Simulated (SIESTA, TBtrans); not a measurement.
# Transport through 17 atomic layers of InP(001), P-terminated, between Au(100) leads (relaxed at zero bias, lead layers held)

Aim: how much does the transmission of 17 atomic layers of InP(001), P-terminated, between Au(100) leads (relaxed at zero bias, lead layers held) hang on the level of theory, and what does each level cost? The current runs along the third cell vector; the first and last atoms are layers of the leads.

Method: PBE, numerical atomic orbitals (DZP), PseudoDojo norm-conserving files converted to PSML; other levels are named step by step, in the first sound run; inputs show where later runs differ, in SIESTA 5.4.2 and TBtrans 5.4.2.

This is a report of a sequence of runs, with most program output left out.

### Step 1. The structure

The cell holds 43 atoms: 26 Au, 9 P and 8 In. Its edges and angles: a = 4.170 Å, b = 4.170 Å, c = 51.881 Å, α = 90.0°, β = 90.0°, γ = 90.0°. Regions: left electrode layer, 8 atoms (8 Au); scattering region, 27 atoms (10 Au, 9 P and 8 In); right electrode layer, 8 atoms (8 Au). The structure's axis is c.

### Step 2. Relaxation with the leads held

Contact distances set the coupling to the leads, so they are relaxed before any transport step; the lead layers are held so that they stay copies of the electrode cell.

Input file RELAX.fdf:

```
SystemLabel RELAX
NumberOfAtoms 43
NumberOfSpecies 3
%block ChemicalSpeciesLabel
  1 79 Au
  2 15 P
  3 49 In
%endblock ChemicalSpeciesLabel
LatticeConstant 1.0 Ang
%block LatticeVectors
  4.170000 0.000000 0.000000
  0.000000 4.170000 0.000000
  0.000000 0.000000 51.880732
%endblock LatticeVectors
AtomicCoordinatesFormat Ang
%block AtomicCoordinatesAndAtomicSpecies
  0.000000 0.000000 1.042500 1
  2.085000 2.085000 1.042500 1
  2.085000 0.000000 3.127500 1
  0.000000 2.085000 3.127500 1
  0.000000 0.000000 5.212500 1
  2.085000 2.085000 5.212500 1
  2.085000 0.000000 7.297500 1
  0.000000 2.085000 7.297500 1
  0.000000 0.000000 9.382500 1
  2.085000 2.085000 9.382500 1
  2.085000 0.000000 11.467500 1
  0.000000 2.085000 11.467500 1
  0.000000 0.000000 12.864953 2
  2.085000 0.000000 14.369067 3
  2.085000 2.085000 15.873181 2
  0.000000 2.085000 17.377295 3
  0.000000 0.000000 18.881410 2
  2.085000 0.000000 20.385524 3
  2.085000 2.085000 21.889638 2
  0.000000 2.085000 23.393752 3
  0.000000 0.000000 24.897866 2
  2.085000 0.000000 26.401980 3
  2.085000 2.085000 27.906094 2
  0.000000 2.085000 29.410208 3
  0.000000 0.000000 30.914323 2
  2.085000 0.000000 32.418437 3
  2.085000 2.085000 33.922551 2
  0.000000 2.085000 35.426665 3
  0.000000 0.000000 36.930779 2
  2.085000 0.000000 38.328232 1
  0.000000 2.085000 38.328232 1
  0.000000 0.000000 40.413232 1
  2.085000 2.085000 40.413232 1
  2.085000 0.000000 42.498232 1
  0.000000 2.085000 42.498232 1
  0.000000 0.000000 44.583232 1
  2.085000 2.085000 44.583232 1
  2.085000 0.000000 46.668232 1
  0.000000 2.085000 46.668232 1
  0.000000 0.000000 48.753232 1
  2.085000 2.085000 48.753232 1
  2.085000 0.000000 50.838232 1
  0.000000 2.085000 50.838232 1
%endblock AtomicCoordinatesAndAtomicSpecies
XC.Functional GGA
XC.Authors PBE
PAO.BasisSize DZP
PAO.EnergyShift 0.01 Ry
PAO.SplitNorm 0.15
Mesh.Cutoff 200 Ry
ElectronicTemperature 1200 K
Spin non-polarized
MaxSCFIterations 100
SCF.MustConverge false
SCF.DM.Tolerance 0.001
SCF.H.Tolerance 0.01 eV
SCF.Mixer.Method Pulay
SCF.Mixer.Weight 0.1
SCF.Mixer.History 8
WriteMullikenPop 1
%block kgrid.MonkhorstPack
  3 0 0 0.0
  0 3 0 0.0
  0 0 1 0.0
%endblock kgrid.MonkhorstPack
MD.TypeOfRun Broyden
MD.Steps 14
MD.MaxForceTol 0.1 eV/Ang
MD.MaxDispl 0.15 Ang
Geometry.Must.Converge false
WriteForces true
WriteMDXmol true
%block Geometry.Constraints
  atom [1 -- 8]
  atom [36 -- 43]
%endblock Geometry.Constraints
```

Command:

```
$ OMP_NUM_THREADS=1 mpirun -n 4 siesta RELAX.fdf > relax.out
```

Wall time 7.8 min (4 MPI ranks of Arm Neoverse V1, shared host); peak memory 1.2 GiB.

Relaxation path:

```tsv
step	energy less that of the first step (eV)
1	0.0000
2	-0.1083
3	-0.3290
4	-0.4232
5	-0.4767
6	-0.4819
```

The atoms that moved most (Å):

```tsv
atom	dx	dy	dz	length
Au31	0.000	0.000	0.252	0.252
Au11	0.000	0.000	-0.247	0.247
Au33	0.000	0.000	0.105	0.105
Au12	0.000	0.000	0.102	0.102
Au30	0.000	0.000	-0.099	0.099
Au32	0.000	0.000	0.097	0.097
In28	0.000	0.000	-0.093	0.093
In14	0.000	0.000	0.093	0.093
```

Numbers from this step:

```
free energy                            : -120972.4697 eV
Fermi energy                           : -2.518 eV
orbitals                               : 755
largest force component on a free atom : 0.09740 eV/Å
geometry steps                         : 7
```

The path lists 6 of the run's 7 geometries; the energy of the last one is missing from the table. From the first geometry to the last the energy changes by -0.494 eV.

### Step 3. Bulk run of the lead

This step: PBE, numerical atomic orbitals (DZP), PseudoDojo norm-conserving files converted to PSML; periodic bulk run (SIESTA 5.4.2).

System of this step: principal layer of the lead. The cell holds 8 atoms: 8 Au. Its edges and angles: a = 4.170 Å, b = 4.170 Å, c = 8.340 Å, α = 90.0°, β = 90.0°, γ = 90.0°. The structure's axis is c.

The half-infinite leads enter through self-energies, which come from the Hamiltonian of one bulk principal layer. This run also gives the lead's Fermi level, to which the junction is matched.

Input file ELEC.fdf:

```
SystemLabel ELEC
NumberOfAtoms 8
NumberOfSpecies 3
%block ChemicalSpeciesLabel
  1 79 Au
  2 15 P
  3 49 In
%endblock ChemicalSpeciesLabel
LatticeConstant 1.0 Ang
%block LatticeVectors
  4.170000 0.000000 0.000000
  0.000000 4.170000 0.000000
  0.000000 0.000000 8.340000
%endblock LatticeVectors
AtomicCoordinatesFormat Ang
%block AtomicCoordinatesAndAtomicSpecies
  0.000000 0.000000 1.042500 1
  2.085000 2.085000 1.042500 1
  2.085000 0.000000 3.127500 1
  0.000000 2.085000 3.127500 1
  0.000000 0.000000 5.212500 1
  2.085000 2.085000 5.212500 1
  2.085000 0.000000 7.297500 1
  0.000000 2.085000 7.297500 1
%endblock AtomicCoordinatesAndAtomicSpecies
XC.Functional GGA
XC.Authors PBE
PAO.BasisSize DZP
PAO.EnergyShift 0.01 Ry
PAO.SplitNorm 0.15
Mesh.Cutoff 300 Ry
ElectronicTemperature 300 K
Spin non-polarized
MaxSCFIterations 200
SCF.MustConverge true
SCF.DM.Tolerance 0.0001
SCF.H.Tolerance 0.001 eV
SCF.Mixer.Method Pulay
SCF.Mixer.Weight 0.05
SCF.Mixer.History 10
WriteMullikenPop 1
%block kgrid.MonkhorstPack
  6 0 0 0.0
  0 6 0 0.0
  0 0 12 0.0
%endblock kgrid.MonkhorstPack
Diag.ParallelOverK true
TS.HS.Save true
TS.DE.Save true
```

Command:

```
$ OMP_NUM_THREADS=1 mpirun -n 4 siesta ELEC.fdf > periodic.lead.out
```

It took 20 s on 4 MPI ranks; peak memory 0.79 GiB.

This step gave:

```
free energy                                    : -32251.8585 eV
Fermi energy                                   : -1.556 eV
orbitals                                       : 152
largest coupling past the next principal layer : 0 eV
```

SIESTA lists orbital radii in bohr. The longest on the lead's atoms, 6.13 bohr, is 3.24 Å, so two such orbitals overlap up to 6.49 Å; the nearest atoms of layers two apart are 10.63 Å apart. The projectors of the pseudopotentials let the Hamiltonian reach a little farther than the overlap.

A principal layer may touch only the next one. The stored Hamiltonian has no element past the next layer.

### Step 4. The junction at zero bias, case PBE, DZP, periodic

This step: PBE, numerical atomic orbitals (DZP), PseudoDojo norm-conserving files converted to PSML; periodic run of the junction (SIESTA 5.4.2).

System of this step: 17 atomic layers of InP(001), P-terminated, between Au(100) leads as built, then relaxed. The cell holds 43 atoms: 26 Au, 9 P and 8 In. Cell: a = 4.170 Å, b = 4.170 Å, c = 51.881 Å, α = 90.0°, β = 90.0°, γ = 90.0°. Regions: left electrode layer, 8 atoms (8 Au); scattering region, 27 atoms (10 Au, 9 P and 8 In); right electrode layer, 8 atoms (8 Au). The structure's axis is c.

The junction runs as a periodic cell, and its Hamiltonian is saved for the transmission.

Input file DEV.fdf:

```
SystemLabel DEV
NumberOfAtoms 43
NumberOfSpecies 3
%block ChemicalSpeciesLabel
  1 79 Au
  2 15 P
  3 49 In
%endblock ChemicalSpeciesLabel
LatticeConstant 1.0 Ang
%block LatticeVectors
  4.170000 0.000000 0.000000
  0.000000 4.170000 0.000000
  0.000000 0.000000 51.880732
%endblock LatticeVectors
AtomicCoordinatesFormat Ang
%block AtomicCoordinatesAndAtomicSpecies
  0.000000 0.000000 1.042500 1
  2.085000 2.085000 1.042500 1
  2.085000 0.000000 3.127500 1
  0.000000 2.085000 3.127500 1
  0.000000 0.000000 5.212500 1
  2.085000 2.085000 5.212500 1
  2.085000 0.000000 7.297500 1
  0.000000 2.085000 7.297500 1
  0.000000 0.000000 9.306416 1
  2.085000 2.085000 9.301735 1
  2.085000 -0.000000 11.220860 1
  -0.000000 2.085000 11.569425 1
  0.000000 -0.000000 12.926920 2
  2.085000 -0.000000 14.461769 3
  2.085000 2.085000 15.919680 2
  -0.000000 2.085000 17.407435 3
  0.000000 -0.000000 18.887509 2
  2.085000 -0.000000 20.389001 3
  2.085000 2.085000 21.889281 2
  0.000000 2.085000 23.394447 3
  0.000000 0.000000 24.897804 2
  2.085000 -0.000000 26.401095 3
  2.085000 2.085000 27.906460 2
  0.000000 2.085000 29.406772 3
  -0.000000 -0.000000 30.908383 2
  2.085000 -0.000000 32.388137 3
  2.085000 2.085000 33.875837 2
  -0.000000 2.085000 35.333405 3
  0.000000 0.000000 36.869593 2
  2.085000 0.000000 38.229172 1
  -0.000000 2.085000 38.580653 1
  0.000000 0.000000 40.510597 1
  2.085000 2.085000 40.517765 1
  2.085000 -0.000000 42.548669 1
  0.000000 2.085000 42.550069 1
  0.000000 0.000000 44.583232 1
  2.085000 2.085000 44.583232 1
  2.085000 0.000000 46.668232 1
  0.000000 2.085000 46.668232 1
  0.000000 0.000000 48.753232 1
  2.085000 2.085000 48.753232 1
  2.085000 0.000000 50.838232 1
  0.000000 2.085000 50.838232 1
%endblock AtomicCoordinatesAndAtomicSpecies
XC.Functional GGA
XC.Authors PBE
PAO.BasisSize DZP
PAO.EnergyShift 0.01 Ry
PAO.SplitNorm 0.15
Mesh.Cutoff 300 Ry
ElectronicTemperature 300 K
Spin non-polarized
MaxSCFIterations 200
SCF.MustConverge true
SCF.DM.Tolerance 0.0001
SCF.H.Tolerance 0.001 eV
SCF.Mixer.Method Pulay
SCF.Mixer.Weight 0.05
SCF.Mixer.History 10
WriteMullikenPop 1
%block kgrid.MonkhorstPack
  6 0 0 0.0
  0 6 0 0.0
  0 0 2 0.0
%endblock kgrid.MonkhorstPack
%block TS.Elecs
  Left
  Right
%endblock TS.Elecs
%block TS.Elec.Left
  HS ELEC.TSHS
  DM-init bulk
  chemical-potential Left
  semi-inf-direction -A3
  electrode-position 1
  bulk true
  Eta 0.0001 eV
  Out-of-core true
  tbt.Out-of-core false
%endblock TS.Elec.Left
%block TS.Elec.Right
  HS ELEC.TSHS
  DM-init bulk
  chemical-potential Right
  semi-inf-direction +A3
  electrode-position end -1
  bulk true
  Eta 0.0001 eV
  Out-of-core true
  tbt.Out-of-core false
%endblock TS.Elec.Right
%block TS.ChemPots
  Left
  Right
%endblock TS.ChemPots
%block TS.ChemPot.Left
  mu V/2
  contour.eq
    begin
      C-Left
      T-Left
    end
%endblock TS.ChemPot.Left
%block TS.Contour.C-Left
  part circle
  from -130.0 eV + V/2 to -10 kT + V/2
  points 40
  method g-legendre
%endblock TS.Contour.C-Left
%block TS.Contour.T-Left
  part tail
  from prev to inf
  points 10
  method g-fermi
%endblock TS.Contour.T-Left
%block TS.ChemPot.Right
  mu -V/2
  contour.eq
    begin
      C-Right
      T-Right
    end
%endblock TS.ChemPot.Right
%block TS.Contour.C-Right
  part circle
  from -130.0 eV - V/2 to -10 kT - V/2
  points 40
  method g-legendre
%endblock TS.Contour.C-Right
%block TS.Contour.T-Right
  part tail
  from prev to inf
  points 10
  method g-fermi
%endblock TS.Contour.T-Right
TS.Elecs.Neglect.Principal true
TS.Contours.Eq.Pole 2.5 eV
%block TS.Contours.nEq
  neq
%endblock TS.Contours.nEq
%block TS.Contour.nEq.neq
  part line
  from -|V|/2 - 5 kT to |V|/2 + 5 kT
  delta 0.02 eV
  method mid-rule
%endblock TS.Contour.nEq.neq
Diag.ParallelOverK true
SaveElectrostaticPotential true
DM.UseSaveDM true
SolutionMethod diagon
TS.HS.Save true
```

Command:

```
$ OMP_NUM_THREADS=1 mpirun -n 4 siesta DEV.fdf > periodic.scf0.out
```

Wall time 10 min (4 MPI ranks); peak memory 1.8 GiB.

This step gave:

```yaml
free_energy: -120974.4636 eV
fermi_energy: -2.538 eV
orbitals: 755
lead_step: -0.03452 eV
```

This run is periodic; the leads' self-energies come in only at the next step. Counted from each run's Fermi level, the end layer's on-site energies lie 0.035 eV from those of the bulk electrode, a small step on average.

### Step 5. T(E) at 0 V, case PBE, DZP, periodic

This step: PBE, numerical atomic orbitals (DZP), PseudoDojo norm-conserving files converted to PSML; Hamiltonian of the periodic cell between leads' self-energies (TBtrans 5.4.2).

T(E) comes from the Green function of the saved Hamiltonian with both leads attached, energy by energy.

Input file TBT.fdf:

```
TS.Voltage 0 eV
TBT.HS DEV.TSHS
%block TBT.k
  12 0 0 0.0
  0 12 0 0.0
  0 0 1 0.0
%endblock TBT.k
%block TBT.Contour.line
  from -1.02 eV to 1.02 eV
  delta 0.04 eV
  method mid-rule
%endblock TBT.Contour.line
TBT.T.Bulk true
TBT.DOS.Gf true
TBT.T.Eig 0
TBT.Elecs.Eta 0.0001 eV
%include DEV.fdf
```

Command:

```
$ OMP_NUM_THREADS=1 mpirun -n 4 tbtrans TBT.fdf > periodic.tbt0.out
```

It took 6.2 min on 4 MPI ranks; peak memory 0.24 GiB.

Numbers from this step:

```yaml
transmission_at_the_fermi_level: 0.002962
open_channels_of_the_lead: 1.923
conductance: 0.002990 G₀
conductance_per_area: 1.33e12 S/m²
```

One spin. Transmission against energy, zero at the Fermi level:

```tsv
energy (eV)	transmission
-1.000	0.0411
-0.920	0.0363
-0.880	0.00917
-0.800	0.00813
-0.720	0.00692
-0.640	0.00679
-0.600	0.00712
-0.520	0.00712
-0.440	0.00572
-0.360	0.00470
-0.320	0.00450
-0.240	0.00385
-0.160	0.00336
-0.120	0.00319
-0.040	0.00298
0.000	0.00296
0.040	0.00298
0.120	0.00307
0.160	0.00321
0.240	0.00370
0.320	0.00465
0.360	0.00532
0.440	0.00757
0.520	0.0122
0.600	0.0210
0.640	0.0269
0.720	0.0414
0.800	0.0473
0.880	0.0522
0.920	0.0615
1.000	0.111
```

At the mean Fermi level; k in fractions of b1, b2. Transmission by k, the first 40 of 74 rows:

```tsv
k1	k2	weight	t
-0.4167	0	0.01389	0.003694
-0.3333	0	0.01389	0.001983
-0.25	0	0.01389	0.002311
-0.1667	0	0.01389	0.003474
-0.08333	0	0.01389	0.004273
0	0	0.006944	0.3368
0.5	0	0.006944	0.004143
-0.4167	0.08333	0.01389	2.45e-4
-0.3333	0.08333	0.01389	1.25e-4
-0.25	0.08333	0.01389	7.89e-4
-0.1667	0.08333	0.01389	1.84e-4
-0.08333	0.08333	0.01389	0.001795
0	0.08333	0.01389	0.004217
0.08333	0.08333	0.01389	0.001795
0.1667	0.08333	0.01389	1.84e-4
0.25	0.08333	0.01389	7.89e-4
0.3333	0.08333	0.01389	1.25e-4
0.4167	0.08333	0.01389	2.45e-4
0.5	0.08333	0.01389	2.53e-4
-0.4167	0.1667	0.01389	6.73e-7
-0.3333	0.1667	0.01389	2.68e-6
-0.25	0.1667	0.01389	5.35e-6
-0.1667	0.1667	0.01389	3.66e-5
-0.08333	0.1667	0.01389	1.94e-4
0	0.1667	0.01389	0.003612
0.08333	0.1667	0.01389	1.94e-4
0.1667	0.1667	0.01389	3.66e-5
0.25	0.1667	0.01389	5.35e-6
0.3333	0.1667	0.01389	2.68e-6
0.4167	0.1667	0.01389	6.73e-7
0.5	0.1667	0.01389	2.76e-7
-0.4167	0.25	0.01389	5.35e-7
-0.3333	0.25	0.01389	3.74e-7
-0.25	0.25	0.01389	1.38e-6
-0.1667	0.25	0.01389	5.36e-6
-0.08333	0.25	0.01389	6.08e-4
0	0.25	0.01389	0.002263
0.08333	0.25	0.01389	6.08e-4
0.1667	0.25	0.01389	5.36e-6
0.25	0.25	0.01389	1.38e-6
```

Mulliken DOS an atom, one spin over height of the atomic layer and energy from the Fermi level.

Ten even steps from '0' (0.002 states/eV) to '9' (0.394 states/eV), each cell a mean:
```
3223111111111111132233
3222110000000001122233
3222110000000001122233
3222100000000000122233
3222100000000000122233
3222100000000000122233
3322100000000000122333
3342100000000000125334
3452100000000000125433
3342100000000000124333
3341100000000000114333
3341100000000000114333
3341100000000000114333
3341100000000000114333
3441100000000000114333
4451100000000000115434
3451100000000000115433
3451100000000000115433
3341100000000000114333
3341100000000000114333
3452201000000010225433
4694311010202021349644
```
Columns: height of the atomic layer (Å) from 9.30 to 42.5 (not evenly spaced); rows upwards: energy from the Fermi level (eV) from -1 to 1.

One spin. Open channels of the lead against energy, zero at the Fermi level:

energy (eV), open channels of the lead and a bar from the least value:
```
   -1.000       1.62 ###
   -0.960       1.62 ###
   -0.880       1.56 
   -0.840       1.62 ###
   -0.800       1.62 ###
   -0.720       1.67 ######
   -0.680       1.67 ######
   -0.640       1.70 #######
   -0.560       1.70 #######
   -0.520       1.76 ##########
   -0.440       1.78 ###########
   -0.400       1.78 ###########
   -0.360       1.78 ###########
   -0.280       1.81 #############
   -0.240       1.81 #############
   -0.200       1.81 #############
   -0.120       1.87 ################
   -0.080       1.92 ###################
   -0.040       1.92 ###################
    0.000       1.92 ###################
    0.040       1.92 ###################
    0.080       1.87 ################
    0.120       1.87 ################
    0.200       1.92 ###################
    0.240       1.92 ###################
    0.280       1.92 ###################
    0.360       1.98 #####################
    0.400       1.98 #####################
    0.440       1.98 #####################
    0.520       1.92 ###################
    0.560       1.98 #####################
    0.640       1.98 #####################
    0.680       1.98 #####################
    0.720       2.01 #######################
    0.800       2.06 ##########################
    0.840       2.06 ##########################
    0.880       2.06 ##########################
    0.960       2.09 ###########################
    1.000       2.15 ##############################
```

One spin; device region. Density of states, device against energy, zero at the Fermi level; read off at these points:

energy (eV), density of states, device (states/eV) and a bar from the least value:
```
   -1.000       3.92 #######################
   -0.960       4.53 ##############################
   -0.920       2.89 ###########
   -0.800       2.16 ###
   -0.720       2.05 ##
   -0.600       2.24 ####
   -0.560       2.48 ######
   -0.520       2.37 #####
   -0.440       2.34 #####
   -0.400       2.79 ##########
   -0.320       2.14 ###
   -0.240       2.05 ##
   -0.200       2.33 #####
   -0.160       2.13 ###
   -0.040       1.99 #
    0.000       2.24 ####
    0.040       2.07 ##
    0.160       2.27 ####
    0.200       2.62 ########
    0.240       2.23 ####
    0.320       2.38 #####
    0.440       1.98 #
    0.520       1.91 
    0.600       1.97 #
    0.720       2.03 #
    0.800       2.08 ##
    0.920       2.31 #####
    1.000       2.51 #######
```

The conductance is 0.00299 G0. A single transverse k-point gives 79 % of T at the Fermi level, so the value hangs on the mesh. By hand: With G0 = 2e²/h = 77.48 µS, G = 0.00299 × 77.48 µS = 0.232 µS, a resistance of 4.32 MΩ a cell. Per area that is a resistance of 0.750 Ω µm². The largest transmission lies at normal incidence, 0.34.

(Part 1 of 2 ends here.)

[Logs are printed without paths, hosts, clocks, repeated set-up lines and the standing remarks that a program may print on its own settings, such as how far it seeks lower states.]

[Hosts, paths, dates, database ids (printed as entryN), source tags and the programs' standing remarks are cut or masked in the printed files.]
